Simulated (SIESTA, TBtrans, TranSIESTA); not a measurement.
# Transport through 1 layer of Ir in Al(100), on the host's in-plane sites, first of a series, part 2 of 2

Aim: the trend of the conductance over a series that starts from 1 layer of Ir in Al(100), on the host's in-plane sites. The current runs along the third cell vector; the first and last atoms are layers of the leads.

SIESTA 5.4.2, TranSIESTA 5.4.2 and TBtrans 5.4.2; LDA, numerical atomic orbitals (DZP), PseudoDojo norm-conserving files converted to PSML; Green functions with half-infinite leads (the session's first sound run).

So far, transmission at the Fermi level: step 4 (T(E) at 0 V, 14 atoms, case layers 1) 0.799; step 6 (2 layers of Ir in Al(100), on the host's in-plane sites, case …) 0.336; step 8 (16 atoms, case layers 3) 0.441.

**9. Self-consistent junction, 0 V, 16 atoms, case layers 4**

This step: LDA, numerical atomic orbitals (DZP), PseudoDojo norm-conserving files converted to PSML; open system by non-equilibrium Green functions (TranSIESTA 5.4.2).

System of this step: 4 layers of Ir in Al(100), on the host's in-plane sites. The cell holds 16 atoms: 12 Al and 4 Ir. Cell: a = 2.857 Å, b = 2.857 Å, c = 31.342 Å, α = 90.0°, β = 90.0°, γ = 90.0°. Regions: left electrode layer, 4 atoms (4 Al); scattering region, 8 atoms (4 Al and 4 Ir); right electrode layer, 4 atoms (4 Al). The structure's axis is c.

Changed here: layers 4.

File DEV.fdf:

```
SystemLabel DEV
NumberOfAtoms 16
NumberOfSpecies 2
%block ChemicalSpeciesLabel
  1 13 Al
  2 77 Ir
%endblock ChemicalSpeciesLabel
LatticeConstant 1.0 Ang
%block LatticeVectors
  2.856711 0.000000 0.000000
  0.000000 2.856711 0.000000
  0.000000 0.000000 31.342319
%endblock LatticeVectors
AtomicCoordinatesFormat Ang
%block AtomicCoordinatesAndAtomicSpecies
  0.000000 0.000000 1.010000 1
  1.428356 1.428356 3.030000 1
  0.000000 0.000000 5.050000 1
  1.428356 1.428356 7.070000 1
  0.000000 0.000000 9.090000 1
  1.428356 1.428356 11.110000 1
  0.000000 0.000000 13.007790 2
  1.428356 1.428356 14.783370 2
  0.000000 0.000000 16.558949 2
  1.428356 1.428356 18.334529 2
  0.000000 0.000000 20.232319 1
  1.428356 1.428356 22.252319 1
  0.000000 0.000000 24.272319 1
  1.428356 1.428356 26.292319 1
  0.000000 0.000000 28.312319 1
  1.428356 1.428356 30.332319 1
%endblock AtomicCoordinatesAndAtomicSpecies
XC.Functional LDA
XC.Authors PW92
PAO.BasisSize DZP
PAO.EnergyShift 0.01 Ry
PAO.SplitNorm 0.15
Mesh.Cutoff 300 Ry
ElectronicTemperature 300 K
Spin non-polarized
MaxSCFIterations 200
SCF.MustConverge true
SCF.DM.Tolerance 0.002
SCF.H.Tolerance 0.03 eV
TS.SCF.DM.Tolerance 0.0001
TS.SCF.H.Tolerance 2.205e-04 Ry
SCF.Mixer.Method Pulay
SCF.Mixer.Weight 0.05
SCF.Mixer.History 10
WriteMullikenPop 1
%block kgrid.MonkhorstPack
  10 0 0 0.0
  0 10 0 0.0
  0 0 2 0.0
%endblock kgrid.MonkhorstPack
%block TS.Elecs
  Left
  Right
%endblock TS.Elecs
%block TS.Elec.Left
  HS ELEC.TSHS
  DM-init bulk
  chemical-potential Left
  semi-inf-direction -A3
  electrode-position 1
  bulk true
  Eta 0.0001 eV
  Out-of-core true
  tbt.Out-of-core false
%endblock TS.Elec.Left
%block TS.Elec.Right
  HS ELEC.TSHS
  DM-init bulk
  chemical-potential Right
  semi-inf-direction +A3
  electrode-position end -1
  bulk true
  Eta 0.0001 eV
  Out-of-core true
  tbt.Out-of-core false
%endblock TS.Elec.Right
%block TS.ChemPots
  Left
  Right
%endblock TS.ChemPots
%block TS.ChemPot.Left
  mu V/2
  contour.eq
    begin
      C-Left
      T-Left
    end
%endblock TS.ChemPot.Left
%block TS.Contour.C-Left
  part circle
  from -120.0 eV + V/2 to -10 kT + V/2
  points 40
  method g-legendre
%endblock TS.Contour.C-Left
%block TS.Contour.T-Left
  part tail
  from prev to inf
  points 10
  method g-fermi
%endblock TS.Contour.T-Left
%block TS.ChemPot.Right
  mu -V/2
  contour.eq
    begin
      C-Right
      T-Right
    end
%endblock TS.ChemPot.Right
%block TS.Contour.C-Right
  part circle
  from -120.0 eV - V/2 to -10 kT - V/2
  points 40
  method g-legendre
%endblock TS.Contour.C-Right
%block TS.Contour.T-Right
  part tail
  from prev to inf
  points 10
  method g-fermi
%endblock TS.Contour.T-Right
TS.Elecs.Neglect.Principal true
TS.Contours.Eq.Pole 2.5 eV
%block TS.Contours.nEq
  neq
%endblock TS.Contours.nEq
%block TS.Contour.nEq.neq
  part line
  from -|V|/2 - 5 kT to |V|/2 + 5 kT
  delta 0.02 eV
  method mid-rule
%endblock TS.Contour.nEq.neq
Diag.ParallelOverK true
SaveElectrostaticPotential true
DM.UseSaveDM true
SolutionMethod transiesta
TS.Voltage 0 eV
TS.SCF.dQ.Converge false
TS.Contours.nEq.Eta 0.005 eV
```

On the command line:

```sh
$ OMP_NUM_THREADS=1 mpirun -n 8 siesta DEV.fdf > s3.scf0.out
```

The job ended after 2.9 min (8 MPI ranks of Arm Neoverse V2, shared host; peak memory 2 GiB).

The open region is not held to a fixed charge; it ends 6.4e-4 electron under neutrality, which is small. The largest force on an atom between the electrode layers and over 3 Å from them is 2.0 eV/Å, so this geometry lies well off its minimum at this level.

**10. T(E) at 0 V, 16 atoms, case layers 4**

This step: LDA, numerical atomic orbitals (DZP), PseudoDojo norm-conserving files converted to PSML; open system by non-equilibrium Green functions (TBtrans 5.4.2).

File TBT.fdf:

```
TS.Voltage 0 eV
%block TBT.k
  18 0 0 0.0
  0 18 0 0.0
  0 0 1 0.0
%endblock TBT.k
%block TBT.Contour.line
  from -1.02 eV to 1.02 eV
  delta 0.04 eV
  method mid-rule
%endblock TBT.Contour.line
TBT.T.Bulk true
TBT.DOS.Gf true
TBT.T.Eig 0
TBT.Elecs.Eta 0.0001 eV
%include DEV.fdf
```

On the command line:

```sh
$ OMP_NUM_THREADS=1 mpirun -n 8 tbtrans TBT.fdf > s3.tbt0.out
```

Run time: 24 s. Hardware: 8 MPI ranks; peak memory 0.39 GiB.

One spin. Transmission against energy, zero at the Fermi level:

| energy (eV) | transmission |
| --- | --- |
| -1.000 | 0.369 |
| -0.920 | 0.366 |
| -0.880 | 0.390 |
| -0.800 | 0.392 |
| -0.720 | 0.397 |
| -0.640 | 0.397 |
| -0.600 | 0.424 |
| -0.520 | 0.396 |
| -0.440 | 0.424 |
| -0.360 | 0.434 |
| -0.320 | 0.448 |
| -0.240 | 0.434 |
| -0.160 | 0.514 |
| -0.120 | 0.501 |
| -0.080 | 0.517 |
| -0.040 | 0.506 |
| 0.000 | 0.487 |
| 0.040 | 0.450 |
| 0.120 | 0.463 |
| 0.160 | 0.433 |
| 0.200 | 0.450 |
| 0.240 | 0.424 |
| 0.320 | 0.398 |
| 0.360 | 0.369 |
| 0.440 | 0.490 |
| 0.520 | 0.485 |
| 0.600 | 0.499 |
| 0.640 | 0.497 |
| 0.680 | 0.524 |
| 0.720 | 0.494 |
| 0.800 | 0.494 |
| 0.840 | 0.541 |
| 0.880 | 0.520 |
| 0.920 | 0.496 |
| 1.000 | 0.511 |

The conductance is 0.481 G0, 0.60 times that of the case layers 1. Per area that is a resistance of 0.00219 Ω µm², or 1.57 fΩ m² once the contact resistance of the lead's 1.702 channels (thermal mean) is taken off.

**11. The junction at zero bias, 18 atoms, case layers 5**

This step: LDA, numerical atomic orbitals (DZP), PseudoDojo norm-conserving files converted to PSML; open system by non-equilibrium Green functions (TranSIESTA 5.4.2).

System of this step: 5 layers of Ir in Al(100), on the host's in-plane sites. The cell holds 18 atoms: 13 Al and 5 Ir. Its edges and angles: a = 2.857 Å, b = 2.857 Å, c = 35.138 Å, α = 90.0°, β = 90.0°, γ = 90.0°. Regions: left electrode layer, 4 atoms (4 Al); scattering region, 10 atoms (5 Al and 5 Ir); right electrode layer, 4 atoms (4 Al). The structure's axis is c.

Changed here: layers 5.

Changes to DEV.fdf since step 9:

```diff
@@ -1,3 +1,3 @@
 SystemLabel DEV
-NumberOfAtoms 16
+NumberOfAtoms 18
 NumberOfSpecies 2
@@ -11,3 +11,3 @@
   0.000000 2.856711 0.000000
-  0.000000 0.000000 31.342319
+  0.000000 0.000000 35.137898
 %endblock LatticeVectors
@@ -25,8 +25,10 @@
   1.428356 1.428356 18.334529 2
-  0.000000 0.000000 20.232319 1
-  1.428356 1.428356 22.252319 1
-  0.000000 0.000000 24.272319 1
-  1.428356 1.428356 26.292319 1
-  0.000000 0.000000 28.312319 1
-  1.428356 1.428356 30.332319 1
+  0.000000 0.000000 20.110109 2
+  1.428356 1.428356 22.007898 1
+  0.000000 0.000000 24.027898 1
+  1.428356 1.428356 26.047898 1
+  0.000000 0.000000 28.067898 1
+  1.428356 1.428356 30.087898 1
+  0.000000 0.000000 32.107898 1
+  1.428356 1.428356 34.127898 1
 %endblock AtomicCoordinatesAndAtomicSpecies
```

On the command line:

```sh
$ OMP_NUM_THREADS=1 mpirun -n 8 siesta DEV.fdf > s4.scf0.out
```

Run time: 3.2 min. Hardware: 8 MPI ranks; peak memory 2.1 GiB.

The open region is not held to a fixed charge; it ends 0.0014 electron under neutrality, which is small. The largest force on an atom between the electrode layers and over 3 Å from them is 2.0 eV/Å, so this geometry lies well off its minimum at this level.

**12. Transmission at zero bias, 18 atoms, case layers 5**

This step: LDA, numerical atomic orbitals (DZP), PseudoDojo norm-conserving files converted to PSML; open system by non-equilibrium Green functions (TBtrans 5.4.2).

TBT.fdf is that of step 10.

On the command line:

```sh
$ OMP_NUM_THREADS=1 mpirun -n 8 tbtrans TBT.fdf > s4.tbt0.out
```

It took 26 s on 8 MPI ranks; peak memory 0.4 GiB.

One spin. Table of transmission by energy, zero at the Fermi level:

| energy (eV) | transmission |
| --- | --- |
| -1.000 | 0.396 |
| -0.920 | 0.396 |
| -0.880 | 0.425 |
| -0.840 | 0.427 |
| -0.800 | 0.414 |
| -0.720 | 0.354 |
| -0.640 | 0.357 |
| -0.600 | 0.412 |
| -0.520 | 0.415 |
| -0.440 | 0.386 |
| -0.360 | 0.411 |
| -0.320 | 0.419 |
| -0.240 | 0.468 |
| -0.160 | 0.509 |
| -0.120 | 0.466 |
| -0.040 | 0.427 |
| 0.000 | 0.422 |
| 0.040 | 0.444 |
| 0.120 | 0.522 |
| 0.160 | 0.492 |
| 0.240 | 0.425 |
| 0.320 | 0.477 |
| 0.360 | 0.485 |
| 0.440 | 0.532 |
| 0.480 | 0.560 |
| 0.520 | 0.555 |
| 0.600 | 0.495 |
| 0.640 | 0.512 |
| 0.720 | 0.535 |
| 0.800 | 0.553 |
| 0.880 | 0.607 |
| 0.920 | 0.619 |
| 1.000 | 0.633 |

The conductance is 0.438 G0, 0.55 times that of the case layers 1. Per area that is a resistance of 0.00240 Ω µm², or 1.78 fΩ m² once the contact resistance of the lead's 1.702 channels (thermal mean) is taken off.

**13. Self-consistent junction, 0 V, 18 atoms, case layers 6**

This step: LDA, numerical atomic orbitals (DZP), PseudoDojo norm-conserving files converted to PSML; open system by non-equilibrium Green functions (TranSIESTA 5.4.2).

System of this step: 6 layers of Ir in Al(100), on the host's in-plane sites. The cell holds 18 atoms: 12 Al and 6 Ir. Cell: a = 2.857 Å, b = 2.857 Å, c = 34.893 Å, α = 90.0°, β = 90.0°, γ = 90.0°. Regions: left electrode layer, 4 atoms (4 Al); scattering region, 10 atoms (4 Al and 6 Ir); right electrode layer, 4 atoms (4 Al). The structure's axis is c.

Changed here: layers 6.

Changes to DEV.fdf since step 11:

```diff
@@ -11,3 +11,3 @@
   0.000000 2.856711 0.000000
-  0.000000 0.000000 35.137898
+  0.000000 0.000000 34.893478
 %endblock LatticeVectors
@@ -26,9 +26,9 @@
   0.000000 0.000000 20.110109 2
-  1.428356 1.428356 22.007898 1
-  0.000000 0.000000 24.027898 1
-  1.428356 1.428356 26.047898 1
-  0.000000 0.000000 28.067898 1
-  1.428356 1.428356 30.087898 1
-  0.000000 0.000000 32.107898 1
-  1.428356 1.428356 34.127898 1
+  1.428356 1.428356 21.885688 2
+  0.000000 0.000000 23.783478 1
+  1.428356 1.428356 25.803478 1
+  0.000000 0.000000 27.823478 1
+  1.428356 1.428356 29.843478 1
+  0.000000 0.000000 31.863478 1
+  1.428356 1.428356 33.883478 1
 %endblock AtomicCoordinatesAndAtomicSpecies
```

On the command line:

```sh
$ OMP_NUM_THREADS=1 mpirun -n 8 siesta DEV.fdf > s5.scf0.out
```

Run time: 5.1 min. Hardware: 8 MPI ranks; peak memory 2 GiB.

The open region is not held to a fixed charge; it ends 0.0018 electron under neutrality, which is small. The largest force on an atom between the electrode layers and over 3 Å from them is 1.9 eV/Å, so this geometry lies well off its minimum at this level.

**14. Transmission at zero bias, 18 atoms, case layers 6**

This step: LDA, numerical atomic orbitals (DZP), PseudoDojo norm-conserving files converted to PSML; open system by non-equilibrium Green functions (TBtrans 5.4.2).

TBT.fdf is that of step 12.

On the command line:

```sh
$ OMP_NUM_THREADS=1 mpirun -n 8 tbtrans TBT.fdf > s5.tbt0.out
```

Run time: 26 s. Hardware: 8 MPI ranks; peak memory 0.4 GiB.

One spin. Transmission against energy, zero at the Fermi level:

| energy (eV) | transmission |
| --- | --- |
| -1.000 | 0.367 |
| -0.920 | 0.400 |
| -0.880 | 0.377 |
| -0.800 | 0.420 |
| -0.720 | 0.376 |
| -0.640 | 0.430 |
| -0.600 | 0.339 |
| -0.520 | 0.356 |
| -0.440 | 0.334 |
| -0.360 | 0.292 |
| -0.320 | 0.348 |
| -0.240 | 0.312 |
| -0.160 | 0.361 |
| -0.120 | 0.438 |
| -0.040 | 0.382 |
| 0.000 | 0.380 |
| 0.040 | 0.431 |
| 0.120 | 0.430 |
| 0.160 | 0.483 |
| 0.240 | 0.436 |
| 0.320 | 0.508 |
| 0.360 | 0.475 |
| 0.440 | 0.465 |
| 0.520 | 0.397 |
| 0.600 | 0.432 |
| 0.640 | 0.432 |
| 0.720 | 0.508 |
| 0.800 | 0.514 |
| 0.880 | 0.568 |
| 0.920 | 0.576 |
| 1.000 | 0.635 |

The conductance is 0.401 G0, 0.50 times that of the case layers 1. Per area that is a resistance of 0.00263 Ω µm², or 2.01 fΩ m² once the contact resistance of the lead's 1.702 channels (thermal mean) is taken off.

**15. The series together**

The runs compared:

| case | conductance (G₀) |
| --- | --- |
| layers 1 | 0.7994 |
| layers 2 | 0.3363 |
| layers 3 | 0.4447 |
| layers 4 | 0.4810 |
| layers 5 | 0.4383 |
| layers 6 | 0.4007 |

The runs together. Table of transmission by energy, zero at the Fermi level:

| energy (eV) | layers 1 | layers 2 | layers 3 | layers 4 | layers 5 | layers 6 |
| --- | --- | --- | --- | --- | --- | --- |
| -1.000 | 0.867 | 0.307 | 0.575 | 0.369 | 0.396 | 0.367 |
| -0.920 | 0.849 | 0.323 | 0.581 | 0.366 | 0.396 | 0.400 |
| -0.800 | 0.840 | 0.273 | 0.570 | 0.392 | 0.414 | 0.420 |
| -0.680 | 0.882 | 0.261 | 0.518 | 0.405 | 0.348 | 0.366 |
| -0.600 | 0.884 | 0.254 | 0.506 | 0.424 | 0.412 | 0.339 |
| -0.520 | 0.872 | 0.272 | 0.490 | 0.396 | 0.415 | 0.356 |
| -0.400 | 0.818 | 0.334 | 0.435 | 0.397 | 0.396 | 0.301 |
| -0.280 | 0.785 | 0.357 | 0.410 | 0.435 | 0.447 | 0.336 |
| -0.200 | 0.795 | 0.293 | 0.387 | 0.475 | 0.497 | 0.345 |
| -0.120 | 0.750 | 0.319 | 0.388 | 0.501 | 0.466 | 0.438 |
| 0.000 | 0.799 | 0.336 | 0.441 | 0.487 | 0.422 | 0.380 |
| 0.080 | 0.814 | 0.340 | 0.451 | 0.436 | 0.494 | 0.429 |
| 0.120 | 0.810 | 0.358 | 0.483 | 0.463 | 0.522 | 0.430 |
| 0.200 | 0.796 | 0.325 | 0.569 | 0.450 | 0.494 | 0.431 |
| 0.280 | 0.792 | 0.341 | 0.528 | 0.401 | 0.444 | 0.458 |
| 0.400 | 0.719 | 0.341 | 0.521 | 0.416 | 0.542 | 0.494 |
| 0.520 | 0.725 | 0.364 | 0.507 | 0.485 | 0.555 | 0.397 |
| 0.600 | 0.762 | 0.388 | 0.511 | 0.499 | 0.495 | 0.432 |
| 0.680 | 0.769 | 0.412 | 0.549 | 0.524 | 0.540 | 0.469 |
| 0.800 | 0.742 | 0.440 | 0.589 | 0.494 | 0.553 | 0.514 |
| 0.880 | 0.762 | 0.487 | 0.615 | 0.520 | 0.607 | 0.568 |
| 0.920 | 0.754 | 0.496 | 0.585 | 0.496 | 0.619 | 0.576 |
| 1.000 | 0.733 | 0.515 | 0.532 | 0.511 | 0.633 | 0.635 |

**16. Trend over the series**

This step: conductance over a series of junctions (SIESTA post-processed).

The members are gathered to read the trend.

Conductance against layers:

| layers | conductance (G0 = 2e²/h, a cell) |
| --- | --- |
| 1.00 | 0.799 |
| 2.00 | 0.336 |
| 3.00 | 0.445 |
| 4.00 | 0.481 |
| 5.00 | 0.438 |
| 6.00 | 0.401 |

**17. Summary of results**

```json
{
  "conductance, layers 1": "0.799 G₀",
  "conductance, layers 6": "0.401 G₀"
}
```

**Reading.** The conductance goes from 0.799 to 0.401 G0 as the number of layers goes from 1 to 6, not monotonically: its largest value, 0.799 G0, lies at 1 and its least, 0.336 G0, at 2. In the case layers 1 the junction passes 47 % of what the lead's channels allow. The geometry stands as built, unrelaxed; at zero bias the first case bears forces up to 2.0 eV/Å on atoms away from the electrode layers. In the case layers 5 T(E) doesn't run one way near the Fermi level; it lies from 0.42 to 0.49 within 0.08 eV. The transverse mesh and the energy step were not refined, so the conductance is not shown to be converged. TranSIESTA warns that the electrodes have fewer than the 20 k-points along the current that it recommends. The film keeps the host's in-plane lattice and layer stacking, a strained phase that need not be stable. Spin-orbit coupling is left out. Of the session's 22 records, 8 are not shown: repeated electrode runs and relaxations, cycles of the same form as earlier ones, some side tests of settings, or summaries that rest on unsound runs.

[Logs are printed without paths, hosts, clocks, repeated set-up lines and the standing remarks that a program may print on its own settings, such as how far it seeks lower states.]

[Hosts, paths, dates, database ids (printed as entryN), source tags and the programs' standing remarks are cut or masked in the printed files.]
